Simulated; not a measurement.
## BO (GaSe-type monolayer): band gap by G0W0 on HSE06

Wanted: the fundamental gap of BO (GaSe-type monolayer) with a many-body correction, and what it costs.

Method: HSE06, then G0W0 on it, plane waves, PAW, in the unnamed code.

## 1. The structure

The cell holds 4 atoms: 2 B and 2 O. Its edges and angles: a = 2.442 Å, b = 2.442 Å, c = 29.000 Å, α = 90.0°, β = 90.0°, γ = 120.0°. Vacuum lies along c.

The structure was relaxed with PBE. The runs that relaxed it are not among those shown. The Coulomb interaction is cut off across the vacuum.

## 2. HSE06 levels on the mesh and at the corners of the zone

HSE06 mixes in a quarter of exact exchange at short range. Exchange couples all pairs of k points, which makes a full band path dear, so levels are read on the mesh and at chosen points.

This step: DFT, HSE06, plane waves, PAW; PAW set soft_1.

Input file input.yaml:

```yaml
crystal:
  lattice:
    - [2.442226206, 0.0, 0.0]
    - [-1.221113103, 2.1150299362, 0.0]
    - [0.0, 0.0, 29.0]
  atoms:
    - { symbol: B, position: [0.3333333333, 0.6666666667, 0.5305535553] }
    - { symbol: B, position: [0.3333333333, 0.6666666667, 0.4694464447] }
    - { symbol: O, position: [0.6666666667, 0.3333333333, 0.5503965249] }
    - { symbol: O, position: [0.6666666667, 0.3333333333, 0.4496034751] }
  periodic: [true, true, false]
kpoints:
  mp_grid: { grid: [6, 6, 1] }
  band_path:
    path:
      - [0.0, 0.0, 0.0]
      - [0.5, 0.0, 0.0]
      - [0.3333333333, 0.3333333333, 0.0]
      - [0.1111111111, 0.1111111111, 0.0]
      - [0.35, 0.0, 0.0]
    npoints: 1
hamiltonian:
  xc: hse06
  pseudopotentials: { kind: paw, paw: { folder: soft_1 } }
scf:
  occupations: { method: fixed }
  n_extra_bands: 5
  convergence: { dr2_threshold: 1.0e-10 }
output:
  eigenvalues: true
  write_density: true
  write_potential: true
  elf: true
  volumetric_format: npy
```

On the command line:

```
> dft run input.yaml --threads 4 --pin off --max-ram 17510MiB --backend cpu --events-out ev --progress --plain --runs-dir out
```

Numbers of over 12 decimals in the logs are rounded to 6 here.

The program printed:

```text
scf.n_extra_bands = 5 over 9 filled bands (N_el = 18.0): the run solves 14 bands
Engine: dft, aarch64-unknown-linux-gnu
Pseudopotentials: kind: paw
Pseudopotential: B, paw, valence charge 3, recommended cutoff 420 eV (normal), soft_1/B.paw
Pseudopotential: O, paw, valence charge 6, recommended cutoff 420 eV (normal), soft_1/O.paw
Functional definition: HSE06
  parameter a = 0.25
  parameter omega = 0.11/bohr
  exchange = pbe_x - a*pbe_x_sr(omega) + a*exact_x_sr(omega)
  correlation = pbe_c
davidson cushion auto → on  (no smearing: the cushion is to keep the highest requested band from converging to the state above it; pin scf.eigensolver.cushion to override)
Crystal: 4 atoms, lattice volume = 149.796 Å³
Basis set: ecut = 420 eV, 2839 PW (Γ)
Bands: 14, of which v1, the nominal top of the filled ones, is band 9 counted from 1 (8 counted from 0)
Symmetry: 12 space group operations
Space group: P-6m2 (ITA 187), of the structure as read, at distance tolerance 5.3e-5 Å
k-points: 7 of 36 (time reversal used)
Non-local potential: B, projectors of the file, l = 0: 2, l = 1: 2, l = 2: 1
Non-local potential: O, projectors of the file, l = 0: 2, l = 1: 2, l = 2: 1
PAW form: soft (Blöchl's): semilocal exchange-correlation on the pseudo side does not see the compensation charge
PAW frozen core: B, regenerated for the run's functional, and the local potential with it (the file was generated under x = pbe(κ = 0.804, μ = 0.219515), c = pbe(β = 0.066725))
PAW frozen core: O, regenerated for the run's functional, and the local potential with it (the file was generated under x = pbe(κ = 0.804, μ = 0.219515), c = pbe(β = 0.066725))
PAW one-centre angular grid: B, 110 points (default); XC on 64 Gauss nodes
PAW one-centre angular grid: O, 110 points (default); XC on 96 Gauss nodes
Initial density: superposition of atomic densities (neutral atoms: chi_scale 0, normalization atom)
Initial wavefunctions: pseudopotential atomic-orbital guess
Functional: x = pbe(κ = 0.804, μ = 0.219515), c = pbe(β = 0.066725), warm-up for x = pbe(κ = 0.804, μ = 0.219515) + 0.25 (exact − pbe) at short range (hse, ω = 0.207870 Å⁻¹), c = pbe(β = 0.066725); HSE06 as pw.x's `hse` composes it (authors' and Libxc's form: `xc: wpbeh`)
iter 1 solved again at ethr=2.33e-2 eV; its pass at ethr=1.00e-1 eV (dr2=4.20e0 eV) is discarded
SCF iter   1: F=—  HF=-1449.932341 eV  |F-HF|=—  |Δ(HF+E_count)|=         —  Δρ=6.30e-2  dr2=4.21e0  ethr=2.33e-2  ⟨swp⟩=3.9  Hψ=622  notcnv=0
preconditioner: auto → none  [insulator: Δε(μ)=5.341 eV  Ē_g=19.246 eV  n_scr=16 (ndim 8)  ℏωp=12.9 eV  f_vac=0.774]
SCF iter   2: F=—  HF=-1448.836629 eV  |F-HF|=—  |Δ(HF+E_count)|=    1.10e0  Δρ=2.81e-2  dr2=6.97e-1  ethr=2.33e-2  ⟨swp⟩=4.0  Hψ=273  notcnv=0  defer=6
SCF iter   3: F=—  HF=-1448.723134 eV  |F-HF|=—  |Δ(HF+E_count)|=   1.13e-1  Δρ=1.08e-2  dr2=1.48e-1  ethr=3.87e-3  ⟨swp⟩=4.9  Hψ=300  notcnv=0  defer=6
iter 4 solved again at ethr=5.43e-5 eV; its pass at ethr=8.23e-4 eV (dr2=9.78e-3 eV) is discarded
SCF iter   4: F=—  HF=-1448.703012 eV  |F-HF|=—  |Δ(HF+E_count)|=   2.01e-2  Δρ=3.59e-3  dr2=9.31e-3  ethr=5.43e-5  ⟨swp⟩=4.1  Hψ=550  notcnv=0  defer=4
SCF iter   5: F=-1448.704401 eV  HF=-1448.704227 eV  |F-HF|=1.74e-4  |Δ(HF+E_count)|=   1.21e-3  Δρ=8.05e-4  dr2=3.65e-4  ethr=5.17e-5  ⟨swp⟩=2.6  Hψ=229  notcnv=0  defer=1
SCF 1 stopped early in 5 iterations: F = -1448.704401 eV  dr2 = 3.65e-4
  greatest PAW one-centre occupation: 0.860 electrons in one spin orbital (limit 2), on the O atom at site 3 (counted from 0), in its partial waves of l = 0
Initial density: handed on by an earlier stage of this run
Initial wavefunctions: those handed on with the density
Functional: x = pbe(κ = 0.804, μ = 0.219515) + 0.25 (exact − pbe) at short range (hse, ω = 0.207870 Å⁻¹), c = pbe(β = 0.066725); HSE06 as pw.x's `hse` composes it (authors' and Libxc's form: `xc: wpbeh`)
Exchange kernel: α = 0.2500, screened, ω = 0.2079 Å⁻¹, Wigner–Seitz truncation, v(0) = 1026.9046 eV·Å³, q-mesh 6×6×1, nearest image of the exchange supercell L = 14.65 Å, pair-density grid 15×15×135, without the augmentation charges, whose exchange is taken in its separable form by FFT convolution over the k-point mesh (sized by the pseudopotential files, 15×15×200 at the most), smooth part of the exact exchange by density-matrix convolution
Frozen-core exchange: fock
SCF iter   1: F=—  HF=-1448.707876 eV  |F-HF|=—  |Δ(HF+E_count)|=         —  Δρ=4.70e-3  dr2=2.47e-2  ethr=2.03e-5  ⟨swp⟩=10.6  Hψ=583  notcnv=0
preconditioner: auto → none  [insulator: Δε(μ)=6.329 eV  Ē_g=20.469 eV  n_scr=16 (ndim 8)  ℏωp=12.9 eV  f_vac=0.786]
SCF iter   2: F=—  HF=-1448.700148 eV  |F-HF|=—  |Δ(HF+E_count)|=   7.73e-3  Δρ=1.60e-3  dr2=2.09e-3  ethr=2.03e-5  ⟨swp⟩=4.0  Hψ=310  notcnv=0
SCF iter   3: F=—  HF=-1448.705026 eV  |F-HF|=—  |Δ(HF+E_count)|=   4.88e-3  Δρ=3.72e-4  dr2=1.26e-4  ethr=9.13e-6  ⟨swp⟩=4.0  Hψ=297  notcnv=0  defer=2
SCF iter   4: F=-1448.704987 eV  HF=-1448.704987 eV  |F-HF|=1.21e-7  |Δ(HF+E_count)|=   3.88e-5  Δρ=2.91e-5  dr2=6.12e-6  ethr=6.16e-7  ⟨swp⟩=3.9  Hψ=290  notcnv=0
SCF 2 stopped early in 4 iterations: F = -1448.704987 eV  dr2 = 6.12e-6
  greatest PAW one-centre occupation: 0.864 electrons in one spin orbital (limit 2), on the O atom at site 3 (counted from 0), in its partial waves of l = 0
hybrid outer 1: dexx = +6.287e-3 eV, tail = 2.30e-5 eV
Exchange kernel: α = 0.2500, screened, ω = 0.2079 Å⁻¹, Wigner–Seitz truncation, v(0) = 1026.9046 eV·Å³, q-mesh 6×6×1, nearest image of the exchange supercell L = 14.65 Å, pair-density grid 15×15×135, without the augmentation charges, whose exchange is taken in its separable form by FFT convolution over the k-point mesh (sized by the pseudopotential files, 15×15×200 at the most), smooth part of the exact exchange by density-matrix convolution
Frozen-core exchange: fock
SCF iter   1: F=—  HF=-1448.705096 eV  |F-HF|=—  |Δ(HF+E_count)|=         —  Δρ=4.84e-5  dr2=1.68e-6  ethr=6.38e-7  ⟨swp⟩=4.1  Hψ=264  notcnv=0
preconditioner: auto → none  [insulator: Δε(μ)=6.318 eV  Ē_g=20.454 eV  n_scr=16 (ndim 8)  ℏωp=12.9 eV  f_vac=0.787]
iter 2 solved again at ethr=2.15e-10 eV; its pass at ethr=8.49e-9 eV (dr2=3.88e-8 eV) is discarded
SCF iter   2: F=—  HF=-1448.705096 eV  |F-HF|=—  |Δ(HF+E_count)|=   1.07e-7  Δρ=9.04e-6  dr2=1.25e-7  ethr=2.15e-10  ⟨swp⟩=4.3  Hψ=634  notcnv=0  defer=2
SCF iter   3: F=—  HF=-1448.705096 eV  |F-HF|=—  |Δ(HF+E_count)|=   7.99e-7  Δρ=5.25e-6  dr2=2.45e-8  ethr=2.15e-10  ⟨swp⟩=5.6  Hψ=399  notcnv=0  defer=9
SCF iter   4: F=—  HF=-1448.705096 eV  |F-HF|=—  |Δ(HF+E_count)|=   8.14e-9  Δρ=1.52e-6  dr2=2.83e-9  ethr=1.26e-10  ⟨swp⟩=3.3  Hψ=259  notcnv=0  defer=2
SCF iter   5: F=—  HF=-1448.705096 eV  |F-HF|=—  |Δ(HF+E_count)|=   1.47e-8  Δρ=9.64e-7  dr2=7.83e-10  ethr=7.57e-12  ⟨swp⟩=6.1  Hψ=404  notcnv=0  defer=8
SCF iter   6: F=-1448.705096 eV  HF=-1448.705096 eV  |F-HF|=3.87e-12  |Δ(HF+E_count)|=  3.00e-10  Δρ=1.45e-7  dr2=5.72e-11  ethr=4.13e-12  ⟨swp⟩=3.6  Hψ=250  notcnv=0  defer=2
SCF 3 converged in 6 iterations: F = -1448.705096 eV  dr2 = 5.72e-11
  greatest PAW one-centre occupation: 0.864 electrons in one spin orbital (limit 2), on the O atom at site 2 (counted from 0), in its partial waves of l = 0
hybrid outer 2: dexx = +9.885e-7 eV, tail = 4.33e-9 eV, Δε = 3.28e-3 eV (about 5.16e-5 eV left of the loop's levels)
NSCF: frozen V_eff on 5 k-points
WARN: The output density's exchange-correlation potential varies sharply where the density is thin. Do not read a vacuum level from v_tot or v_xc, or from such a field of the output density. On a cell that repeats whose density bears no net charge and no dipole along the vacuum's axis use v_es (v_loc + v_h of the components); under efield.dipole_correction with no amplitude use v_es + v_field, which holds any externa [...]
hybrid SCF converged: 2 outer / 10 inner (+5 warm-up), last move |dexx| = 9.88e-7 eV, tail = 4.33e-9 eV
Stability not checked: this state was not tested for a lower state beside it, because the functional holds exact exchange (a hybrid, or Hartree-Fock), whose exchange loop this test does not read (fock_operator; see scf.lower_state_search)
Free energy (F): -1448.705096 eV
Frozen-core exchange: fock
Harris-Foulkes:  -1448.705096 eV  (|F-HF|=3.87e-12)
Internal energy: -1448.705096 eV  (E = F + TS)
E sigma→0 (E₀):  -1448.705096 eV
Fermi energy:    -7.718333 eV
--- Per-component energies (eV) ---
  E_band       = -315.907316
  E_kinetic    = 441.109404
  E_local      = -32943.321314  (includes V_loc(G=0)·N_el)
  E_nonlocal   = 118.236647
  E_hartree    = 16226.813498
  E_xc         = -168.201335
  E_vxc        = -207.555747  (∫ρ·V_xc dr)
  E_exx        = -50.135233  (= α·E_x^exact, valence–valence)
  E_paw        = -472.909111  (= ΣΔE_a)
  E_vpaw       = -77.734149  (= ΣTr[D̂ρ^β])
  E_aug_tail   = 0.001573  (compensation charges beyond the density's cutoff)
  E_ewald      = 15399.779208
  E_core_change = -0.078433  (= ΣΔE_core)
  E_smearing   = -0.000000  (= −TS)
  E_closure    = -0.000000  (closes the sum)
  Σ components = -1448.705096   (vs F -1448.705096, Δ=-3.41e-12)
--- Band table (eV; the first three rows and the last of 7) ---
  k-point 0: bands = [... 5 lower, -11.4051, -11.2117, -11.2117, -7.9756, -0.3359, -0.2164, 0.5937, 0.6632, ... 1 higher]
  k-point 1: bands = [... 5 lower, -12.9390, -12.1235, -11.8639, -7.7183, 0.5527, 0.5700, 1.4118, 1.5162, ... 1 higher]
  k-point 2: bands = [... 5 lower, -13.3166, -12.9675, -12.1481, -8.1742, -0.5826, 2.5357, 3.3724, 3.5310, ... 1 higher]
  k-point 6: bands = [... 5 lower, -17.0646, -12.6755, -11.3850, -9.2715, -1.2050, 3.8262, 6.1263, 6.6965, ... 1 higher]
  the weakly bound empty levels are not read free of the cell's end (exact_exchange)
```

Wall time 18 s (4 threads of Arm Neoverse V2, shared host); peak memory 1.2 GiB; 63 s of CPU time.

Numbers from this step:

```
gap                             : 6.293 eV
valence top at                  : k = (0.111, 0.111, 0.000)
conduction bottom at            : M
least direct gap                : 7.568 eV
cell height                     : 29.00 Å
thickness between outer atoms   : 2.923 Å
ionisation potential (top face) : 7.694 eV
electron affinity (top face)    : 1.400 eV
exact-exchange fraction         : 0.25
```

The gap is indirect, with the least direct gap 1.27 eV higher.

ELF in the ca plane at fractional y = 0.333, with atoms of O within 0.2 Å of it. It is the smooth field of the valence electrons, not physical close to the nuclei.

Values, 5 rows by 16 columns, each cell a mean:
```
0.00 0.00 0.00 0.00 0.00 0.01 0.33 0.77 0.60 0.16 0.69 0.75 0.21 0.00 0.00 0.00
0.00 0.00 0.00 0.00 0.00 0.02 0.48 0.74 0.55 0.11 0.57 0.82 0.34 0.01 0.00 0.00
0.00 0.00 0.00 0.00 0.00 0.01 0.31 0.76 0.60 0.19 0.69 0.73 0.19 0.00 0.00 0.00
0.00 0.00 0.00 0.00 0.00 0.00 0.04 0.28 0.37 0.52 0.39 0.22 0.02 0.00 0.00 0.00
0.00 0.00 0.00 0.00 0.00 0.00 0.04 0.30 0.39 0.51 0.41 0.23 0.02 0.00 0.00 0.00
```
Columns run along c (16.0 Å, from fractional 0.18 to 0.74 of the cell), rows up along a (2.4 Å). Atoms in or near the plane, at fractional coordinates: O at (0.55, 0.67), O at (0.45, 0.67).

Electrostatic potential energy in the ca plane at fractional y = 0.333, with atoms of O within 0.2 Å of it. With pseudopotentials it is smooth inside the atoms' cores, unlike the true potential.

Ten even steps from '0' (-43 eV) to '9' (0 eV), each cell a mean:
```
99999999999999999999622688885238999999999999
99999999999999999999300489882005999999999999
99999999999999999998200389871004999999999999
99999999999999999999400588883016999999999999
99999999999999999999744688876458999999999999
99999999999999999999986578865789999999999999
99999999999999999999986578865789999999999999
99999999999999999999976678876789999999999999
```
Columns run along c (16.0 Å, from fractional 0.18 to 0.74 of the cell; values clipped at the 3rd and 97th percentile), rows up along a (2.4 Å). Atoms in or near the plane, at fractional coordinates: O at (0.55, 0.67), O at (0.45, 0.67).

(Part 1 of 2 ends here.)

[Paths, hosts, dates, memory and timing lines, banners, echoed tables and standing remarks are left out of the program output.]

[Logs are printed without paths, hosts, clocks, repeated set-up lines and the standing remarks that a program may print on its own settings, such as how far it seeks lower states.]

[Runs of the session that timed out or met a known fault of the program may be left out.]

[Cells called generated may have been cut or substituted from an entry of the Crystallography Open Database or the Materials Project.]

[Hosts, paths, dates, database ids (printed as entryN), source tags and the programs' standing remarks are cut or masked in the printed files.]
